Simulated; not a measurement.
# Simulated STM of V(110)-(2x2)-As, longbridge site

Aim: Tersoff-Hamann images and vacuum spectra of V(110)-(2x2)-As, longbridge site.

Method: plane-wave DFT, r2SCAN, built-in PAW, in the first sound run; inputs show where later runs differ.

Most raw output is cut from this account.

## (1) The structure

The cell holds 17 atoms: 16 V and 1 As. Cell: a = 5.231 Å, b = 5.231 Å, c = 25.733 Å, α = 90.0°, β = 90.0°, γ = 70.5°. Vacuum lies along c.

## (2) Relaxing the slab

The structure is relaxed first, because levels and dipoles at a surface follow the positions of the outer atoms.

The input, input.yaml:

```yaml
crystal:
  lattice:
    - [5.2307934389, 0.0, 0.0]
    - [1.743597813, 4.9316393488, 0.0]
    - [0.0, 0.0, 25.7332385286]
  atoms:
    - { symbol: V, position: [0.0, 0.0, 0.3303120977] }
    - { symbol: V, position: [0.0, 0.5, 0.3303120977] }
    - { symbol: V, position: [0.5, 0.0, 0.3303120977] }
    - { symbol: V, position: [0.5, 0.5, 0.3303120977] }
    - { symbol: V, position: [0.25, 0.25, 0.4132966967] }
    - { symbol: V, position: [0.25, 0.75, 0.4132966967] }
    - { symbol: V, position: [0.75, 0.25, 0.4132966967] }
    - { symbol: V, position: [0.75, 0.75, 0.4132966967] }
    - { symbol: V, position: [0.0, 0.0, 0.4962812957] }
    - { symbol: V, position: [0.0, 0.5, 0.4962812957] }
    - { symbol: V, position: [0.5, 0.0, 0.4962812957] }
    - { symbol: V, position: [0.5, 0.5, 0.4962812957] }
    - { symbol: V, position: [0.25, 0.25, 0.5792658946] }
    - { symbol: V, position: [0.25, 0.75, 0.5792658946] }
    - { symbol: V, position: [0.75, 0.25, 0.5792658946] }
    - { symbol: V, position: [0.75, 0.75, 0.5792658946] }
    - { symbol: As, position: [0.0, 0.0, 0.6696879023] }
kpoints:
  mp_grid: { grid: [6, 6, 1] }
hamiltonian:
  xc: r2scan
scf:
  occupations: { method: fermi_dirac, width: 0.1 }
  convergence: { dr2_threshold: 1.0e-08 }
efield:
  axis: 3
  dipole_correction: true
  ramp_position: 0.97
  ramp_width: 0.06
relax:
  f_tol: 0.015
  max_steps: 90
  constraints: [{ sites: [0, 1, 2, 3, 4, 5, 6, 7] }]
output:
  write_potential: true
  write_density: true
  volumetric_format: npy
```

On the command line:

```sh
> dft run input.yaml --threads 4 --pin off --max-ram 12288MiB --backend cpu --events-out ev --progress --plain --runs-dir out
```

Wall time 5.4 min (4 threads of Intel Xeon Platinum 8488C (Sapphire Rapids), shared host); peak memory 4 GiB.

This run has no spin polarisation, although V can carry a moment.

Step by step:

| step | energy less that of the first step (eV) | largest force component (eV/Å) |
| --- | --- | --- |
| 1 | 0.0000 | 3.4378 |
| 2 | -0.6308 | 2.5949 |
| 3 | -1.0525 | 1.2130 |
| 4 | -1.2993 | 0.3830 |
| 5 | -1.3935 | 0.0514 |
| 6 | -1.3955 | 0.0307 |
| 7 | -1.3955 | 0.0043 |

Forces are held to the 4 operations that the run works with; a distortion that breaks them can't arise in this run.

The atoms that moved most (Å):

| atom | dx | dy | dz | length |
| --- | --- | --- | --- | --- |
| As17 | 0.000 | 0.000 | -0.773 | 0.773 |
| V14 | 0.045 | -0.064 | -0.266 | 0.277 |
| V15 | -0.045 | 0.064 | -0.266 | 0.277 |
| V16 | 0.065 | 0.046 | -0.150 | 0.170 |
| V13 | -0.065 | -0.046 | -0.150 | 0.170 |
| V12 | 0.000 | 0.000 | -0.113 | 0.113 |
| V9 | 0.000 | 0.000 | -0.086 | 0.086 |
| V10 | 0.000 | 0.000 | -0.064 | 0.064 |

This step gave:

```yaml
energy_at_zero_smearing: -51531.0834 eV
work_function_upper_face: 5.296 eV
work_function_lower_face: 4.915 eV
dipole_along_the_normal: -0.05434 e·Å
step_between_the_vacuum_levels: 0.3812 eV
```

The relaxation took 7 steps and lowered the energy by 1.4 eV; the largest force on the free atoms ends at 0.0043 eV/Å.

The work function of the upper face is 5.30 eV.

## (3) Band densities for the images

This step: plane-wave DFT, r2SCAN, built-in PAW; Tersoff-Hamann images.

In the Tersoff-Hamann model the current follows the density of the states between the Fermi level and the bias, at the tip's place. That density is a faint tail, so the mesh is dense, empty bands are added and converged tightly, and narrow windows give the spectrum.

The input, input.yaml:

```yaml
crystal:
  lattice:
    - [5.2307934389, 0.0, 0.0]
    - [1.743597813, 4.9316393488, 0.0]
    - [0.0, 0.0, 25.7332385286]
  atoms:
    - { symbol: V, position: [0.0, 0.0, 0.3303120977] }
    - { symbol: V, position: [0.0, 0.5, 0.3303120977] }
    - { symbol: V, position: [0.5, 0.0, 0.3303120977] }
    - { symbol: V, position: [0.5, 0.5, 0.3303120977] }
    - { symbol: V, position: [0.25, 0.25, 0.4132966967] }
    - { symbol: V, position: [0.25, 0.75, 0.4132966967] }
    - { symbol: V, position: [0.75, 0.25, 0.4132966967] }
    - { symbol: V, position: [0.75, 0.75, 0.4132966967] }
    - { symbol: V, position: [0.0, 0.0, 0.4929543745] }
    - { symbol: V, position: [0.0, 0.5, 0.4937758185] }
    - { symbol: V, position: [0.5, 0.0, 0.4937758185] }
    - { symbol: V, position: [0.5, 0.5, 0.4919024081] }
    - { symbol: V, position: [0.2406507195, 0.2406507195, 0.5734283765] }
    - { symbol: V, position: [0.2630436731, 0.7369563269, 0.5689304957] }
    - { symbol: V, position: [0.7369563269, 0.2630436731, 0.5689304957] }
    - { symbol: V, position: [0.7593492805, 0.7593492805, 0.5734283765] }
    - { symbol: As, position: [0.0, 0.0, 0.6396416885] }
kpoints:
  mp_grid: { grid: [12, 12, 1] }
hamiltonian:
  xc: r2scan
scf:
  occupations: { method: fermi_dirac, width: 0.05 }
  convergence: { dr2_threshold: 1.0e-09 }
  n_extra_bands: 33
efield:
  axis: 3
  dipole_correction: true
  ramp_position: 0.97
  ramp_width: 0.06
output:
  band_densities:
    - { e_range: [-0.2, 0] }
    - { e_range: [-0.7, 0] }
    - { e_range: [-1.5, 0] }
    - { e_range: [0, 0.2] }
    - { e_range: [0, 0.7] }
    - { e_range: [0, 1.5] }
    - { e_range: [-2.0, -1.8] }
    - { e_range: [-1.8, -1.6] }
    - { e_range: [-1.6, -1.4] }
    - { e_range: [-1.4, -1.2] }
    - { e_range: [-1.2, -1.0] }
    - { e_range: [-1.0, -0.8] }
    - { e_range: [-0.8, -0.6] }
    - { e_range: [-0.6, -0.4] }
    - { e_range: [-0.4, -0.2] }
    - { e_range: [0.2, 0.4] }
    - { e_range: [0.4, 0.6] }
    - { e_range: [0.6, 0.8] }
    - { e_range: [0.8, 1.0] }
    - { e_range: [1.0, 1.2] }
    - { e_range: [1.2, 1.4] }
    - { e_range: [1.4, 1.6] }
    - { e_range: [1.6, 1.8] }
    - { e_range: [1.8, 2.0] }
  band_residual_tolerance: 0.0001
  dos: { projected: true, e_range: [-5, 4] }
  write_potential: true
  write_density: true
  volumetric_format: npy
```

The job ended after 4.9 min (4 threads; peak memory 7.4 GiB; 19 min of CPU time).

This step gave:

| Quantity | Value |
| --- | --- |
| energy at zero smearing | -51531.1100 eV |
| work function, upper face | 5.302 eV |
| work function, lower face | 4.965 eV |
| dipole along the normal | -0.04807 e·Å |
| decay constant at -0.2 V | 1.313 Å⁻¹ |
| decay constant at -0.7 V | 1.337 Å⁻¹ |
| decay constant at -1.5 V | 1.373 Å⁻¹ |
| decay constant at +0.2 V | 1.269 Å⁻¹ |
| decay constant at +0.7 V | 1.269 Å⁻¹ |
| decay constant at +1.5 V | 1.234 Å⁻¹ |
| step between the vacuum levels | 0.3372 eV |

Tip height over the top atom over a1 and a2. Constant current at the density 4.417e-07 e/Å^3, sample bias +1.5 V.

Values in Å, 12 rows by 16 columns, each cell a mean:
```
5.28 5.28 5.25 5.21 5.13 5.05 4.97 4.89 4.85 4.87 4.93 5.01 5.11 5.18 5.23 5.27
5.24 5.24 5.22 5.18 5.11 5.04 4.96 4.88 4.82 4.82 4.87 4.94 5.03 5.11 5.17 5.21
5.16 5.17 5.15 5.12 5.07 5.00 4.92 4.84 4.78 4.76 4.79 4.85 4.94 5.01 5.08 5.13
5.04 5.05 5.05 5.02 4.97 4.92 4.85 4.78 4.71 4.69 4.71 4.75 4.83 4.89 4.95 5.00
4.93 4.94 4.94 4.92 4.87 4.82 4.77 4.71 4.66 4.65 4.67 4.70 4.76 4.82 4.86 4.90
4.87 4.86 4.85 4.82 4.78 4.74 4.69 4.66 4.64 4.65 4.68 4.71 4.76 4.80 4.83 4.86
4.89 4.87 4.83 4.79 4.74 4.69 4.66 4.64 4.66 4.70 4.75 4.80 4.85 4.88 4.90 4.91
4.99 4.96 4.91 4.85 4.78 4.72 4.68 4.67 4.71 4.76 4.83 4.89 4.95 4.99 5.01 5.01
5.10 5.07 5.01 4.95 4.86 4.79 4.74 4.73 4.76 4.83 4.90 4.98 5.05 5.09 5.11 5.12
5.21 5.18 5.13 5.06 4.97 4.89 4.83 4.80 4.82 4.88 4.96 5.04 5.12 5.17 5.20 5.22
5.27 5.24 5.20 5.14 5.05 4.97 4.90 4.85 4.85 4.90 4.98 5.06 5.15 5.21 5.25 5.27
5.29 5.28 5.24 5.19 5.11 5.03 4.95 4.88 4.86 4.90 4.97 5.06 5.15 5.21 5.26 5.29
```
Columns: a1 from 0 to 0.95; rows upwards: a2 from 0 to 0.95.

Tip height over the top atom over a1 and a2. Constant current at the density 8.508e-06 e/Å^3, sample bias -0.2 V.

Values in Å, 12 rows by 16 columns, each cell a mean:
```
3.43 3.42 3.38 3.30 3.17 3.03 2.86 2.69 2.58 2.63 2.77 2.94 3.12 3.25 3.34 3.40
3.35 3.35 3.32 3.26 3.15 3.01 2.85 2.69 2.55 2.55 2.64 2.80 2.99 3.13 3.23 3.31
3.22 3.23 3.22 3.17 3.07 2.94 2.79 2.64 2.51 2.48 2.52 2.63 2.81 2.95 3.07 3.16
3.00 3.03 3.02 2.99 2.90 2.79 2.67 2.55 2.45 2.42 2.43 2.48 2.59 2.71 2.83 2.93
2.77 2.80 2.80 2.78 2.71 2.63 2.54 2.46 2.40 2.39 2.40 2.42 2.48 2.55 2.63 2.70
2.61 2.61 2.61 2.58 2.54 2.48 2.43 2.39 2.38 2.38 2.41 2.45 2.49 2.53 2.56 2.59
2.68 2.63 2.57 2.51 2.45 2.42 2.39 2.38 2.39 2.44 2.50 2.58 2.66 2.70 2.72 2.71
2.90 2.82 2.73 2.62 2.51 2.44 2.41 2.40 2.45 2.53 2.64 2.75 2.86 2.92 2.95 2.94
3.12 3.05 2.95 2.83 2.66 2.54 2.46 2.45 2.51 2.63 2.77 2.91 3.03 3.11 3.14 3.15
3.30 3.25 3.16 3.05 2.88 2.71 2.58 2.51 2.57 2.70 2.87 3.02 3.16 3.25 3.30 3.32
3.40 3.36 3.29 3.19 3.03 2.86 2.70 2.58 2.59 2.72 2.89 3.05 3.21 3.31 3.37 3.40
3.44 3.42 3.36 3.28 3.13 2.97 2.80 2.65 2.60 2.70 2.86 3.03 3.20 3.31 3.39 3.43
```
Columns: a1 from 0 to 0.95; rows upwards: a2 from 0 to 0.95.

Tip height over the top atom over a1 and a2. Constant current at the density 4.478e-08 e/Å^3, sample bias -0.2 V.

Ten even steps from '0' (4.66 Å) to '9' (5.28 Å):
```
99998765433344678899
99998765433334567889
99988765432223456788
88887765432222345678
77777654321112234567
66666544321101223456
55555443210000122344
44444332100000012234
33333221000000112233
33322110000000112233
33322110000001223333
44322100000012334444
54432210000123445555
66543221011234456666
77654322111234567777
88765432222345677888
98876543222345678899
99887654333345678999
99988764433345678999
99998765433345678999
```
Columns: a1 from 0 to 0.95; rows upwards: a2 from 0 to 0.95.

Tip height over the top atom over a1 and a2. Constant current at the density 2.917e-05 e/Å^3, sample bias -0.7 V.

Values in Å, 12 rows by 16 columns, each cell a mean:
```
3.41 3.40 3.36 3.29 3.17 3.03 2.87 2.70 2.59 2.63 2.77 2.94 3.12 3.24 3.33 3.39
3.34 3.34 3.32 3.26 3.15 3.02 2.87 2.70 2.56 2.55 2.65 2.81 2.99 3.12 3.23 3.30
3.21 3.23 3.21 3.17 3.07 2.96 2.82 2.67 2.52 2.48 2.52 2.64 2.82 2.95 3.07 3.15
3.00 3.03 3.03 3.00 2.92 2.82 2.71 2.58 2.47 2.42 2.42 2.48 2.60 2.72 2.83 2.93
2.78 2.81 2.82 2.80 2.74 2.66 2.58 2.49 2.42 2.39 2.39 2.42 2.48 2.56 2.64 2.71
2.61 2.62 2.62 2.60 2.56 2.51 2.46 2.42 2.40 2.40 2.43 2.46 2.50 2.54 2.57 2.59
2.68 2.63 2.57 2.51 2.45 2.42 2.39 2.39 2.42 2.47 2.54 2.61 2.68 2.72 2.73 2.72
2.90 2.83 2.74 2.63 2.51 2.44 2.40 2.41 2.47 2.57 2.68 2.78 2.88 2.93 2.95 2.95
3.11 3.05 2.95 2.83 2.67 2.54 2.46 2.45 2.53 2.66 2.80 2.93 3.04 3.11 3.14 3.15
3.29 3.24 3.16 3.05 2.88 2.72 2.58 2.52 2.58 2.72 2.88 3.03 3.16 3.24 3.29 3.31
3.39 3.35 3.28 3.18 3.03 2.87 2.70 2.59 2.60 2.73 2.90 3.06 3.21 3.30 3.36 3.39
3.43 3.41 3.35 3.27 3.13 2.97 2.80 2.65 2.60 2.70 2.87 3.04 3.20 3.30 3.38 3.42
```
Columns: a1 from 0 to 0.95; rows upwards: a2 from 0 to 0.95.

Density over a1 and a2. Constant height 5 Å over the top atom, sample bias -1.5 V.

Values in units of 1e-7 e/Å³, 12 rows by 16 columns, each cell a mean:
```
6.7 6.5 6.1 5.4 4.4 3.6 2.9 2.4 2.2 2.3 2.6 3.2 4.1 4.9 5.7 6.3
5.8 5.9 5.6 5.1 4.3 3.5 2.9 2.4 2.1 2.0 2.3 2.7 3.4 4.1 4.8 5.4
4.7 4.8 4.7 4.4 3.8 3.2 2.7 2.2 1.9 1.8 1.9 2.2 2.7 3.2 3.8 4.3
3.5 3.6 3.6 3.4 3.1 2.7 2.3 2.0 1.7 1.6 1.6 1.8 2.1 2.4 2.8 3.1
2.7 2.8 2.7 2.6 2.4 2.2 1.9 1.7 1.5 1.5 1.5 1.6 1.8 2.0 2.2 2.5
2.3 2.3 2.2 2.1 1.9 1.8 1.6 1.5 1.5 1.5 1.6 1.7 1.8 2.0 2.1 2.2
2.4 2.3 2.1 1.9 1.7 1.6 1.5 1.5 1.5 1.7 1.8 2.0 2.3 2.4 2.5 2.5
3.1 2.8 2.5 2.2 1.8 1.7 1.5 1.5 1.7 1.9 2.2 2.5 2.9 3.1 3.3 3.2
4.1 3.7 3.2 2.7 2.2 1.9 1.7 1.7 1.9 2.2 2.6 3.1 3.6 4.0 4.2 4.3
5.4 4.9 4.3 3.6 2.9 2.4 2.1 1.9 2.1 2.4 2.9 3.6 4.4 5.0 5.4 5.5
6.3 5.9 5.3 4.5 3.6 2.9 2.4 2.2 2.2 2.5 3.0 3.7 4.7 5.4 6.0 6.4
6.9 6.6 6.0 5.2 4.1 3.3 2.7 2.3 2.2 2.5 2.9 3.6 4.6 5.5 6.2 6.7
```
Columns: a1 from 0 to 0.95; rows upwards: a2 from 0 to 0.95.

Table of local density of states 4 A over the top atom by energy, zero at the Fermi level; values in e/(Å³ eV):

| energy (eV) | mean over the cell | over As (atom 17) | over V (atom 13) |
| --- | --- | --- | --- |
| -1.90 | 1.6e-6 | 5.0e-6 | 9.6e-7 |
| -1.70 | 1.3e-6 | 3.4e-6 | 6.7e-7 |
| -1.50 | 3.5e-6 | 9.8e-6 | 2.0e-6 |
| -1.30 | 4.6e-6 | 1.3e-5 | 3.2e-6 |
| -1.10 | 3.3e-6 | 9.8e-6 | 1.9e-6 |
| -0.90 | 2.6e-6 | 7.7e-6 | 1.7e-6 |
| -0.70 | 2.5e-6 | 7.5e-6 | 1.6e-6 |
| -0.50 | 3.1e-6 | 7.6e-6 | 2.3e-6 |
| -0.30 | 2.6e-6 | 8.1e-6 | 1.7e-6 |
| -0.10 | 3.1e-6 | 8.6e-6 | 2.1e-6 |
| 0.10 | 4.2e-6 | 1.2e-5 | 2.7e-6 |
| 0.30 | 3.2e-6 | 8.7e-6 | 2.2e-6 |
| 0.50 | 1.6e-6 | 3.4e-6 | 1.3e-6 |
| 0.70 | 2.4e-6 | 6.3e-6 | 2.1e-6 |
| 0.90 | 2.9e-6 | 8.9e-6 | 2.0e-6 |
| 1.10 | 2.8e-6 | 8.7e-6 | 1.9e-6 |
| 1.30 | 5.0e-6 | 1.4e-5 | 3.3e-6 |
| 1.50 | 5.9e-6 | 1.7e-5 | 4.1e-6 |
| 1.70 | 5.9e-6 | 1.5e-5 | 4.3e-6 |
| 1.90 | 5.5e-6 | 1.3e-5 | 4.1e-6 |

States from -1.5 to 0 eV. Planar mean of the window's density against height over the top atom:

| height over the top atom (Å) | planar mean of the window's density (e/Å³) |
| --- | --- |
| 1.50 | 0.00415 |
| 1.75 | 0.00223 |
| 2.00 | 0.00116 |
| 2.25 | 5.9e-4 |
| 2.50 | 3.0e-4 |
| 2.75 | 1.5e-4 |
| 3.00 | 7.6e-5 |
| 3.25 | 3.8e-5 |
| 3.50 | 1.9e-5 |
| 3.75 | 9.6e-6 |
| 4.00 | 4.8e-6 |
| 4.25 | 2.4e-6 |
| 4.50 | 1.2e-6 |
| 4.75 | 6.2e-7 |
| 5.00 | 3.1e-7 |
| 5.25 | 1.6e-7 |
| 5.50 | 8.1e-8 |
| 5.75 | 4.1e-8 |
| 6.00 | 2.1e-8 |
| 6.25 | 1.1e-8 |
| 6.50 | 5.5e-9 |
| 6.75 | 2.8e-9 |
| 7.00 | 1.5e-9 |
| 7.25 | 7.5e-10 |

Projected DOS per atom over height of the atomic layer and energy from the Fermi level. Layers: V4 V4 V4 V4 As from below.

Values in states/eV, 22 rows by 5 columns, each cell a mean:
```
2.73 2.52 1.92 1.95 0.23
2.24 1.63 1.56 2.15 0.27
1.75 1.11 1.03 1.72 0.25
1.58 0.75 0.63 1.17 0.28
1.03 0.54 0.43 0.79 0.21
0.95 0.55 0.48 0.93 0.26
1.41 0.87 0.93 1.29 0.41
1.84 1.28 1.18 1.82 0.48
2.77 1.65 1.60 1.79 0.61
2.19 1.68 1.66 1.70 0.63
2.12 2.25 2.00 1.64 0.65
0.90 1.01 1.23 1.13 1.32
0.69 0.71 0.86 1.13 1.23
1.12 1.04 0.89 0.91 1.01
0.97 1.43 1.30 0.95 1.22
0.65 1.07 1.14 0.95 1.66
0.46 0.78 0.93 0.80 1.21
0.29 0.41 0.45 0.48 0.70
0.26 0.27 0.28 0.32 0.37
0.15 0.20 0.20 0.17 0.16
0.14 0.16 0.18 0.14 0.11
0.13 0.13 0.15 0.10 0.09
```
Columns: height of the atomic layer (Å) from 8.5 to 16.5 (not evenly spaced); rows upwards: energy from the Fermi level (eV) from -4.97 to 2.52.

Band density in the ca plane at fractional y = 0.000, with atoms of V and As within 0.2 Å of it.

Ten steps, logarithmic in the rise over the least value, from '0' (0.00 Å⁻³) to '9' (0.29 Å⁻³), each cell a mean:
```
57996432233357874322222211332100000000000000
45764333333345653333333323321100000000000000
34543223333334433233433322211000000000000000
34443223333334432234543221110000000000000000
45654333333335543234443211100000000000000000
46885332223347764323333211000000000000000000
58997432123358974322332211000000000000000000
47986432223357874323333211000000000000000000
45774332233345653333443211000000000000000000
34543233333334433234543221110000000000000000
34443223333334432234443222111000000000000000
45654333333334543333333322221100000000000000
46885332333346764332223222321100000000000000
58997432233458974322122200332100000000000000
```
Columns run along c (16.0 Å, from fractional 0.30 to 0.92 of the cell), rows up along a (5.2 Å). Atoms in or near the plane, at fractional coordinates: V at (0.33, 0.00), V at (0.33, 0.50), V at (0.49, 0.00), V at (0.49, 0.50), As at (0.64, 0.00).

Band density in the ca plane at fractional y = 0.000, with atoms of V and As within 0.2 Å of it.

Ten steps, logarithmic in the rise over the least value, from '0' (0.0 Å⁻³) to '9' (1.2 Å⁻³), each cell a mean:
```
57996433333457874332222211332111111111111111
45765333333345643333222323321111111111111111
44543333333334433333333222211111111111111111
34443333343333332234433222111111111111111111
45654333333334543333433211111111111111111111
46886433333446764333332211111111111111111111
58997533333458975333332211111111111111111111
57996433333457874333332211111111111111111111
45765333333345653333333211111111111111111111
44543333343334433334433221111111111111111111
34443333343333332233433222211111111111111111
45654333333334543333322333221111111111111111
46886433333346764332222222322111111111111111
58997433333458975332222200332111111111111111
```
Columns run along c (16.0 Å, from fractional 0.30 to 0.92 of the cell), rows up along a (5.2 Å). Atoms in or near the plane, at fractional coordinates: V at (0.33, 0.00), V at (0.33, 0.50), V at (0.49, 0.00), V at (0.49, 0.50), As at (0.64, 0.00).

Band density in the ca plane at fractional y = 0.000, with atoms of V and As within 0.2 Å of it.

Ten steps, logarithmic in the rise over the least value, from '0' (0.0 Å⁻³) to '9' (2.2 Å⁻³), each cell a mean:
```
57986443334458875432233312442211111111111111
45765443444446654333333333432111111111111111
34544334444444443334333333322111111111111111
34444334444444443334443222211111111111111111
45654434444445543334433222111111111111111111
46886443334457864333332221111111111111111111
58997543334468985433332211111111111111111111
57986543334458875333332211111111111111111111
45765444444445654334433221111111111111111111
34544334444444443334443222211111111111111111
34444334444444443334433332221111111111111111
45554434444445543333333333332111111111111111
46876443334457764333233333432211111111111111
58997543334468985432233200443211111111111111
```
Columns run along c (16.0 Å, from fractional 0.30 to 0.92 of the cell), rows up along a (5.2 Å). Atoms in or near the plane, at fractional coordinates: V at (0.33, 0.00), V at (0.33, 0.50), V at (0.49, 0.00), V at (0.49, 0.50), As at (0.64, 0.00).

By hand: a state at energy E under a flat barrier decays with κ = 0.512 √(barrier in eV) Å⁻¹. For the window at +0.2 V the mean barrier is 5.30 − (+0.10) = 5.20 eV, so κ = 1.17 Å⁻¹ for states at the zone centre; the fit gives 1.27 Å⁻¹. It is larger, as for states with momentum along the surface, which decay faster.

Over the biases and setpoints the corrugation runs from 0.52 to 1.3 Å.

[end of part 1 of 2]

[Logs are printed without paths, hosts, clocks, repeated set-up lines and the standing remarks that a program may print on its own settings, such as how far it seeks lower states.]

[Hosts, paths, dates, database ids (printed as entryN), source tags and the programs' standing remarks are cut or masked in the printed files.]
